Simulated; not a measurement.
**1T-SbTeI monolayer in a perpendicular field**

What dipole does a perpendicular field induce in the 1T-SbTeI monolayer, and does the gap follow? A positive field points along +c.

Calculated with an electronic-structure code; plane-wave DFT, PBE-D3(BJ), built-in PAW (set soft_1); PAW set soft_1.

### 1. The starting structure

The cell holds 3 atoms: 1 I, 1 Sb and 1 Te. Its edges and angles: a = 4.277 Å, b = 4.277 Å, c = 37.227 Å, α = 90.0°, β = 90.0°, γ = 120.0°. Vacuum lies along c.

### 2. Relaxing the slab

The starting cell is a guess, so the in-plane lattice and the atoms are relaxed first, with the slab cut off from its images along the normal.

Contents of input.yaml:

```yaml
crystal:
  lattice:
    - [4.27725, 0.0, 0.0]
    - [-2.138625, 3.7042071583, 0.0]
    - [0.0, 0.0, 37.2274305558]
  atoms:
    - { symbol: I, position: [0.6666666667, 0.3333333333, 0.4579956163] }
    - { symbol: Sb, position: [0.0, 0.0, 0.5018373409] }
    - { symbol: Te, position: [0.3333333333, 0.6666666667, 0.5420043837] }
  periodic: [true, true, false]
kpoints:
  mp_grid: { grid: [12, 12, 1] }
hamiltonian:
  xc: pbe
  dispersion: d3bj
  pseudopotentials: { kind: paw, paw: { folder: soft_1 } }
scf:
  occupations: { method: fermi_dirac, width: 0.05 }
  convergence: { dr2_threshold: 1.0e-09 }
relax:
  f_tol: 0.004
  max_steps: 90
  cell: {}
output:
  write_potential: true
  write_density: true
  volumetric_format: npy
```

Launch:

```sh
$ dft run input.yaml --threads 2 --pin off --max-ram 3072MiB --backend cpu --events-out ev --progress --plain --runs-dir out
```

Numbers of over 12 decimals in the logs are rounded to 6 here.

Output:

```text
Warning: relax.cell: scf.convergence.dr2_threshold = 1e-9 eV is looser than the 1.74085177931e-10 eV advised for a relaxation that steers and ends on the stress (1e-10 eV for each atom of the cell: 3, times the square of relax.cell.stress_2d_tol = 0.05 N/m over 13.1 Å (the atoms' height at the walk's start and 5 Å past either face), 3.809e-2 GPa, over a crystal's default 0.05). What an SCF threshold leaves in a stress goes as its square root, and in the free energy as the threshold itself, and one threshold admits the most on a small cell: [figures from the program's tests cut] Set scf.convergence.dr2_threshold to 1.74085177931e-10 eV or tighter. [rest of the remark cut]
Engine: dft, aarch64-unknown-linux-gnu
Pseudopotentials: kind: paw
Pseudopotential: I, paw, valence charge 17, recommended cutoff 420 eV (normal), soft_1/I.paw
Pseudopotential: Sb, paw, valence charge 15, recommended cutoff 420 eV (normal), soft_1/Sb.paw
Pseudopotential: Te, paw, valence charge 16, recommended cutoff 420 eV (normal), soft_1/Te.paw
Functional definition: PBE
  parameter kappa = 0.804
  parameter beta = 0.066725
  exchange = pbe_x(kappa = kappa, mu = beta*pi^2/3)
  correlation = pbe_c(beta = beta)
Crystal: 3 atoms, lattice volume = 589.825 Å³
Basis set: ecut = 420 eV, 11495 PW (Γ), exchange–correlation on 60×60×500 points (8 copies of the dense FFT grid, shifted against one another)
Bands: 29, of which v1, the nominal top of the filled ones, is band 24 counted from 1 (23 counted from 0)
Symmetry: 6 space group operations
Space group: P3m1 (ITA 156), of the structure as read, at distance tolerance 8.4e-5 Å
k-points: 19 of 144 (time reversal used)
Non-local potential: I, projectors of the file, l = 0: 2, l = 1: 2, l = 2: 2, l = 3: 1
Non-local potential: Sb, projectors of the file, l = 0: 2, l = 1: 2, l = 2: 2, l = 3: 1
Non-local potential: Te, projectors of the file, l = 0: 2, l = 1: 2, l = 2: 2, l = 3: 1
PAW form: soft (Blöchl's): semilocal exchange-correlation on the pseudo side does not see the compensation charge
PAW one-centre angular grid: I, 590 points (default); XC on 64 Gauss nodes
PAW one-centre angular grid: Sb, 590 points (default); XC on 64 Gauss nodes
PAW one-centre angular grid: Te, 590 points (default); XC on 64 Gauss nodes
Initial density: superposition of atomic densities (neutral atoms: chi_scale 0, normalization atom)
Initial wavefunctions: pseudopotential atomic-orbital guess
Functional: x = pbe(κ = 0.804, μ = 0.219515), c = pbe(β = 0.066725)
iter 1 solved again at ethr=1.13e-3 eV; its pass at ethr=3.10e-3 eV (dr2=5.40e-1 eV) is discarded
SCF iter   1: F=—  HF=-20978.790902 eV  |F-HF|=—  |Δ(HF+E_count)|=         —  Δρ=6.78e-3  dr2=5.34e-1  ethr=1.13e-3  ⟨swp⟩=1.9  Hψ=5108  notcnv=0
preconditioner: auto → Resta (q_TF=auto, 1.796 Å⁻¹)  ε∞=1.5  [insulator: Δε(μ)=0.853 eV  Ē_g=9.213 eV  σ=0.050 eV  W_gap=1.00  n_scr=62 (ndim 8)  ℏωp=6.5 eV  f_vac=0.803  D(μ)=0.00/eV (n_scr^D=0)  ε∞_Penn≈1.5  vacuum switching on, ρ_ref=6.2e-3 e/Å³]
SCF iter   2: F=—  HF=-20978.814507 eV  |F-HF|=—  |Δ(HF+E_count)|=   2.36e-2  Δρ=4.55e-3  dr2=1.25e0  ethr=1.11e-3  ⟨swp⟩=5.1  Hψ=1501  notcnv=0  defer=9
SCF iter   3: F=—  HF=-20978.764158 eV  |F-HF|=—  |Δ(HF+E_count)|=   5.03e-2  Δρ=3.60e-3  dr2=6.95e-1  ethr=1.11e-3  ⟨swp⟩=4.9  Hψ=1265  notcnv=0  defer=15
SCF iter   4: F=—  HF=-20978.713859 eV  |F-HF|=—  |Δ(HF+E_count)|=   5.03e-2  Δρ=1.98e-3  dr2=1.02e-1  ethr=1.11e-3  ⟨swp⟩=3.3  Hψ=856  notcnv=0  defer=15
SCF iter   5: F=—  HF=-20978.705898 eV  |F-HF|=—  |Δ(HF+E_count)|=   7.96e-3  Δρ=6.04e-4  dr2=5.28e-3  ethr=2.12e-4  ⟨swp⟩=3.5  Hψ=865  notcnv=0  defer=15
SCF iter   6: F=—  HF=-20978.705842 eV  |F-HF|=—  |Δ(HF+E_count)|=   5.52e-5  Δρ=1.35e-4  dr2=1.53e-4  ethr=1.10e-5  ⟨swp⟩=2.0  Hψ=660  notcnv=0  defer=15
SCF iter   7: F=—  HF=-20978.705866 eV  |F-HF|=—  |Δ(HF+E_count)|=   2.39e-5  Δρ=2.05e-5  dr2=3.48e-6  ethr=3.18e-7  ⟨swp⟩=3.5  Hψ=902  notcnv=0  defer=15
SCF iter   8: F=—  HF=-20978.705722 eV  |F-HF|=—  |Δ(HF+E_count)|=   1.45e-4  Δρ=4.97e-6  dr2=1.04e-7  ethr=7.24e-9  ⟨swp⟩=3.4  Hψ=1144  notcnv=0  defer=15
SCF iter   9: F=—  HF=-20978.705722 eV  |F-HF|=—  |Δ(HF+E_count)|=   1.28e-7  Δρ=1.26e-6  dr2=9.64e-9  ethr=2.16e-10  ⟨swp⟩=3.0  Hψ=1149  notcnv=0  defer=15
SCF iter  10: F=-20978.705722 eV  HF=-20978.705722 eV  |F-HF|=4.87e-10  |Δ(HF+E_count)|=   3.35e-9  Δρ=3.41e-7  dr2=4.89e-10  ethr=2.08e-12  ⟨swp⟩=10.1  Hψ=4533  notcnv=0
SCF 1 converged in 10 iterations: F = -20978.705722 eV  dr2 = 4.89e-10
  greatest PAW one-centre occupation: 0.999 electrons in one spin orbital (limit 2), on the I atom at site 0 (counted from 0), in its partial waves of l = 2
relax step   1: F+E_penalty+E_count = -20978.70572173 eV  Δ(F+E_penalty+E_count) = +0.000e0 eV  max|allowed force component| = 2.017e0 eV/Å  Δτ_max = 0.0000 Å  P = +3.927 N/m  Ω = 589.825 Å³  fix = [c, alpha, beta]  reactions: c +0.000 N/m  (10 SCF iters, accepted)
Crystal: 3 atoms, lattice volume = 595.016 Å³
Basis set: ecut = 420 eV, 11567 PW (Γ), exchange–correlation on 60×60×500 points (8 copies of the dense FFT grid, shifted against one another)
Initial density: handed on by an earlier stage of this run
Initial wavefunctions: those handed on with the density
iter 1 solved again at ethr=3.17e-4 eV; its pass at ethr=3.10e-3 eV (dr2=1.52e-1 eV) is discarded
SCF iter   1: F=—  HF=-20979.167393 eV  |F-HF|=—  |Δ(HF+E_count)|=         —  Δρ=2.26e-3  dr2=1.56e-1  ethr=3.17e-4  ⟨swp⟩=2.5  Hψ=4218  notcnv=0
preconditioner: auto → Resta (q_TF=auto, 1.793 Å⁻¹)  ε∞=1.5  [insulator: Δε(μ)=1.052 eV  Ē_g=8.772 eV  σ=0.050 eV  W_gap=1.00  n_scr=62 (ndim 8)  ℏωp=6.5 eV  f_vac=0.795  D(μ)=0.00/eV (n_scr^D=0)  ε∞_Penn≈1.5  vacuum switching on, ρ_ref=5.6e-3 e/Å³]
SCF iter   2: F=—  HF=-20979.255986 eV  |F-HF|=—  |Δ(HF+E_count)|=   8.86e-2  Δρ=3.71e-3  dr2=1.36e0  ethr=3.17e-4  ⟨swp⟩=5.7  Hψ=1682  notcnv=0  defer=12  recentre
SCF iter   3: F=—  HF=-20979.155520 eV  |F-HF|=—  |Δ(HF+E_count)|=   1.00e-1  Δρ=1.50e-3  dr2=3.62e-2  ethr=3.17e-4  ⟨swp⟩=5.3  Hψ=1219  notcnv=0  defer=12
SCF iter   4: F=—  HF=-20979.151923 eV  |F-HF|=—  |Δ(HF+E_count)|=   3.60e-3  Δρ=6.02e-4  dr2=1.21e-3  ethr=7.55e-5  ⟨swp⟩=2.5  Hψ=863  notcnv=0  defer=13
SCF iter   5: F=—  HF=-20979.152058 eV  |F-HF|=—  |Δ(HF+E_count)|=   1.35e-4  Δρ=1.23e-4  dr2=6.78e-5  ethr=2.52e-6  ⟨swp⟩=3.2  Hψ=849  notcnv=0  defer=13
SCF iter   6: F=—  HF=-20979.152063 eV  |F-HF|=—  |Δ(HF+E_count)|=   5.62e-6  Δρ=3.02e-5  dr2=7.68e-6  ethr=1.41e-7  ⟨swp⟩=3.5  Hψ=1189  notcnv=0  defer=13
[...]
SCF iter   5: F=—  HF=-20979.204214 eV  |F-HF|=—  |Δ(HF+E_count)|=   8.28e-5  Δρ=1.25e-4  dr2=1.20e-4  ethr=1.89e-6  ⟨swp⟩=3.2  Hψ=818  notcnv=0  defer=7
SCF iter   6: F=—  HF=-20979.204222 eV  |F-HF|=—  |Δ(HF+E_count)|=   8.46e-6  Δρ=3.78e-5  dr2=3.83e-5  ethr=2.51e-7  ⟨swp⟩=3.4  Hψ=1023  notcnv=0  defer=7
SCF iter   7: F=—  HF=-20979.204217 eV  |F-HF|=—  |Δ(HF+E_count)|=   5.09e-6  Δρ=8.61e-6  dr2=8.31e-7  ethr=7.97e-8  ⟨swp⟩=2.3  Hψ=730  notcnv=0  defer=7
SCF iter   8: F=—  HF=-20979.204068 eV  |F-HF|=—  |Δ(HF+E_count)|=   1.49e-4  Δρ=3.03e-6  dr2=6.43e-8  ethr=1.73e-9  ⟨swp⟩=2.9  Hψ=898  notcnv=0  defer=7
SCF iter   9: F=—  HF=-20979.204068 eV  |F-HF|=—  |Δ(HF+E_count)|=   6.83e-8  Δρ=7.22e-7  dr2=5.26e-9  ethr=1.34e-10  ⟨swp⟩=3.5  Hψ=1075  notcnv=0  defer=7
SCF iter  10: F=-20979.204068 eV  HF=-20979.204068 eV  |F-HF|=7.02e-10  |Δ(HF+E_count)|=   4.22e-9  Δρ=1.88e-7  dr2=2.19e-10  ethr=2.08e-12  ⟨swp⟩=11.7  Hψ=3917  notcnv=0
SCF 3 converged in 10 iterations: F = -20979.204068 eV  dr2 = 2.19e-10
relax step   3: F+E_penalty+E_count = -20979.20406820 eV  Δ(F+E_penalty+E_count) = -5.215e-2 eV  max|allowed force component| = 2.757e-1 eV/Å  Δτ_max = 0.1738 Å  P = -0.863 N/m  Ω = 591.452 Å³  energy of the carried Pulay correction = -3.453e-5 eV  fix = [c, alpha, beta]  reactions: c -0.000 N/m  (10 SCF iters, accepted)
[...]
relax step   4: F+E_penalty+E_count = -20979.21720038 eV  Δ(F+E_penalty+E_count) = -1.313e-2 eV  max|allowed force component| = 4.520e-2 eV/Å  Δτ_max = 0.0376 Å  P = -0.331 N/m  Ω = 587.786 Å³  energy of the carried Pulay correction = +4.338e-5 eV  fix = [c, alpha, beta]  reactions: c -0.000 N/m  (8 SCF iters, accepted)
[...]
relax step   5: F+E_penalty+E_count = -20979.21887048 eV  Δ(F+E_penalty+E_count) = -1.670e-3 eV  max|allowed force component| = 1.767e-2 eV/Å  Δτ_max = 0.0002 Å  P = -0.107 N/m  Ω = 583.528 Å³  energy of the carried Pulay correction = +1.345e-4 eV  fix = [c, alpha, beta]  reactions: c -0.000 N/m  (8 SCF iters, accepted)
[...]
relax step   6: F+E_penalty+E_count = -20979.21937695 eV  Δ(F+E_penalty+E_count) = -5.065e-4 eV  max|allowed force component| = 9.679e-3 eV/Å  Δτ_max = 0.0070 Å  P = +0.002 N/m  Ω = 580.203 Å³  energy of the carried Pulay correction = +2.061e-4 eV  fix = [c, alpha, beta]  reactions: c +0.000 N/m  (9 SCF iters, accepted)
[...]
relax step   7: F+E_penalty+E_count = -20979.21940640 eV  Δ(F+E_penalty+E_count) = -2.945e-5 eV  max|allowed force component| = 2.404e-3 eV/Å  Δτ_max = 0.0024 Å  P = -0.003 N/m  Ω = 579.796 Å³  energy of the carried Pulay correction = +2.149e-4 eV  fix = [c, alpha, beta]  reactions: c -0.000 N/m  (7 SCF iters, accepted)
Initial wavefunctions: pseudopotential atomic-orbital guess (no wavefunctions were taken with the density)
iter 1 solved again at ethr=2.43e-6 eV; its pass at ethr=3.10e-3 eV (dr2=1.17e-3 eV) is discarded
SCF iter   1: F=—  HF=-20979.219360 eV  |F-HF|=—  |Δ(HF+E_count)|=         —  Δρ=8.43e-6  dr2=2.00e-7  ethr=2.43e-6  ⟨swp⟩=5.1  Hψ=5955  notcnv=0
eigensolver tolerance schedule: the retry pair's looser diagonalisation over-reported the residual by 5845.84 of it (diagonalisation noise at an unbounded share of the residual, at the tolerance the schedule requests for it); recorded, not acted on — ethr = c·dr2/N_el stays at c = 1.0e-1
preconditioner: auto → Resta (q_TF=auto, 1.801 Å⁻¹)  ε∞=1.6  [insulator: Δε(μ)=1.266 eV  Ē_g=8.590 eV  σ=0.050 eV  W_gap=1.00  n_scr=62 (ndim 8)  ℏωp=6.5 eV  f_vac=0.789  D(μ)=0.00/eV (n_scr^D=0)  ε∞_Penn≈1.6  vacuum switching on, ρ_ref=5.4e-3 e/Å³]
SCF iter   2: F=—  HF=-20979.219212 eV  |F-HF|=—  |Δ(HF+E_count)|=   1.49e-4  Δρ=3.49e-6  dr2=1.48e-7  ethr=4.16e-10  ⟨swp⟩=4.8  Hψ=1723  notcnv=0
SCF iter   3: F=—  HF=-20979.219212 eV  |F-HF|=—  |Δ(HF+E_count)|=   1.14e-8  Δρ=2.56e-6  dr2=3.35e-7  ethr=3.07e-10  ⟨swp⟩=2.9  Hψ=883  notcnv=0
SCF iter   4: F=—  HF=-20979.219212 eV  |F-HF|=—  |Δ(HF+E_count)|=   2.02e-8  Δρ=1.46e-6  dr2=4.42e-9  ethr=3.07e-10  ⟨swp⟩=1.4  Hψ=578  notcnv=0
SCF iter   5: F=—  HF=-20979.219212 eV  |F-HF|=—  |Δ(HF+E_count)|=   4.67e-9  Δρ=7.81e-7  dr2=1.53e-9  ethr=9.20e-12  ⟨swp⟩=3.5  Hψ=1179  notcnv=0
SCF iter   6: F=-20979.219212 eV  HF=-20979.219212 eV  |F-HF|=2.47e-10  |Δ(HF+E_count)|=   1.55e-9  Δρ=3.55e-7  dr2=3.10e-10  ethr=2.08e-12  ⟨swp⟩=17.1  Hψ=4229  notcnv=0
SCF 8 converged in 6 iterations: F = -20979.219212 eV  dr2 = 3.10e-10
relax step   8: F+E_penalty+E_count = -20979.21921197 eV  Δ(F+E_penalty+E_count) = +1.944e-4 eV  max|allowed force component| = 2.383e-3 eV/Å  Δτ_max = 0.0000 Å  P = -0.004 N/m  Ω = 579.796 Å³  fix = [c, alpha, beta]  reactions: c -0.000 N/m  stress off target by 4.16e-3 N/m on what of the cell is left free  SCF on the basis re-selected at this cell (its energy is not comparable with the rows above)  (6 SCF iters)
basis re-selected at this cell: Δ(F+E_penalty+E_count) = +1.944e-4 eV, ΔP = -0.001 N/m vs the last step (what re-selecting the basis moved, of the pressure what is left beyond the Pulay correction that the steps carried, after the strain that the cell walked since its last selection, with what the two solves' SCF thresholds leave and, on support functions, any second-order correction that the steps lacked; it is no m [...]
SCF converged after 6 iterations
Free energy (F): -20979.219212 eV
Harris-Foulkes:  -20979.219212 eV  (|F-HF|=2.47e-10)
Internal energy: -20979.219212 eV  (E = F + TS)
E sigma→0 (E₀):  -20979.219212 eV
Entropy (-TS):   -0.000000 eV (-0.000 meV/atom)
Fermi energy:    -4.624941 eV
--- Per-component energies (eV) ---
  E_band       = -1442.278087
  E_kinetic    = 491.569885
  E_local      = -104823.843053  (includes V_loc(G=0)·N_el)
  E_nonlocal   = 567.931906
  E_hartree    = 51849.356840
  E_xc         = -329.450779
  E_vxc        = -303.614815  (∫ρ·V_xc dr)
  E_paw        = -13993.580713  (= ΣΔE_a)
  E_vpaw       = -1073.034622  (= ΣTr[D̂ρ^β])
  E_aug_tail   = -0.002259  (compensation charges beyond the density's cutoff)
  E_ewald      = 45259.651931
  E_disp       = -0.852971  (pairwise vdW)
  E_smearing   = -0.000000  (= −TS)
  E_closure    = -0.000000  (closes the sum)
  Σ components = -20979.219212   (vs F -20979.219212, Δ=0.00e0)
--- Forces (eV/Å), atoms counted from 1 ---
  atom   1  I      0.00000000     0.00000000    -0.00063625
  atom   2  Sb     0.00000000     0.00000000     0.00238395
  atom   3  Te     0.00000000    -0.00000000    -0.00174521
  max |Σ_I F_I| component: 2.48e-6 eV/Å
--- 2D stress c σ (N/m, compression-positive) ---
       -0.004158      -0.000000      -0.000000
       -0.000000      -0.004158      -0.000000
       -0.000000      -0.000000      -0.000000
  P = ½ c Tr σ = -0.0042 N/m
--- Band table (eV; the first three rows and the last of 19) ---
  k-point 0: bands = [... 20 lower, -6.6999, -6.0958, -6.0958, -5.8289, -4.0470, -3.4883, -3.4883, -0.7560, ... 1 higher]
  k-point 1: bands = [... 20 lower, -6.8610, -6.4497, -6.0803, -5.4753, -3.8078, -3.4094, -3.3747, -0.6603, ... 1 higher]
  k-point 2: bands = [... 20 lower, -7.1923, -6.9007, -6.1156, -5.3692, -3.7172, -3.1091, -2.8095, -0.4698, ... 1 higher]
  k-point 18: bands = [... 20 lower, -8.8902, -7.0403, -6.9014, -5.9886, -2.9198, -2.4094, -2.0619, 1.2339, ... 1 higher]
  the weakly bound empty levels are not read free of the cell's end (no_gap_told)
--- Relaxed structure (7 steps of the walk, 7 accepted, 1 SCFs on fresh bases) ---
  F+E_penalty+E_count = -20979.21921197 eV   max|allowed force component| = 2.383e-3 eV/Å   (the final SCF, on the basis selected at the relaxed cell)
  cell:  # Å, volume = 579.7960 Å³
    - [4.240731, 0, 0]
    - [-2.120366, 3.672581, 0]
    - [0, 0, 37.2274305558]
  atoms:
    - { symbol: I, position: [0.666667, 0.333333, 0.448763] }
    - { symbol: Sb, position: [1.791387787344929e-18, 0, 0.503691] }
    - { symbol: Te, position: [0.333333, 0.666667, 0.549383] }
```

The job ended after 2.3 min (2 threads of Arm Neoverse V1, shared host; peak memory 0.82 GiB).

The steps of the relaxation:

| step | energy less that of the first step (eV) | largest force component (eV/Å) | volume (Å³) |
| --- | --- | --- | --- |
| 1 | 0.0000 | 2.0171 | 589.82 |
| 2 | -0.4462 | 0.6888 | 595.02 |
| 3 | -0.4983 | 0.2757 | 591.45 |
| 4 | -0.5115 | 0.0452 | 587.79 |
| 5 | -0.5131 | 0.0177 | 583.53 |
| 6 | -0.5137 | 0.0097 | 580.20 |
| 7 | -0.5137 | 0.0024 | 579.80 |
| 8* | -0.5135 | 0.0024 | 579.80 |

Relaxation steps marked * repeat the geometry before them on a plane-wave basis chosen anew for their cell, so energy and pressure can jump there.

The run keeps the 6 symmetry operations that it works with, so distortions that break them were not tested.

| cell as run | before | after | change |
| --- | --- | --- | --- |
| a (Å) | 4.277 | 4.241 | -0.9 % |
| b (Å) | 4.277 | 4.241 | -0.9 % |

The atoms that moved most (Å, along periodic axes as changes of fractional coordinates times the final cell, across vacuum about the mean position):

| atom | dx | dy | dz | length |
| --- | --- | --- | --- | --- |
| I1 | 0.000 | 0.000 | -0.344 | 0.344 |
| Te3 | 0.000 | 0.000 | 0.275 | 0.275 |
| Sb2 | 0.000 | 0.000 | 0.069 | 0.069 |

The relaxed structure:

```xyz
3
Lattice="4.2407 0.0000 0.0000 -2.1204 3.6726 0.0000 0.0000 0.0000 37.2274" Properties=species:S:1:pos:R:3
I     2.1204    1.2242   16.7063
Sb    0.0000    0.0000   18.7511
Te    0.0000    2.4484   20.4521
```

The lattice constant a goes from 4.277 to 4.241 Å.

[end of part 1 of 2]

[Logs are printed without paths, hosts, clocks, repeated set-up lines and the standing remarks that a program may print on its own settings, such as how far it seeks lower states.]

[Hosts, paths, dates, database ids (printed as entryN), source tags and the programs' standing remarks are cut or masked in the printed files.]

[Maps of the electrostatic potential energy from the program leave out the sawtooth potential of an applied field or a dipole correction, so their vacuum need not be flat; planar profiles and work functions include it.]
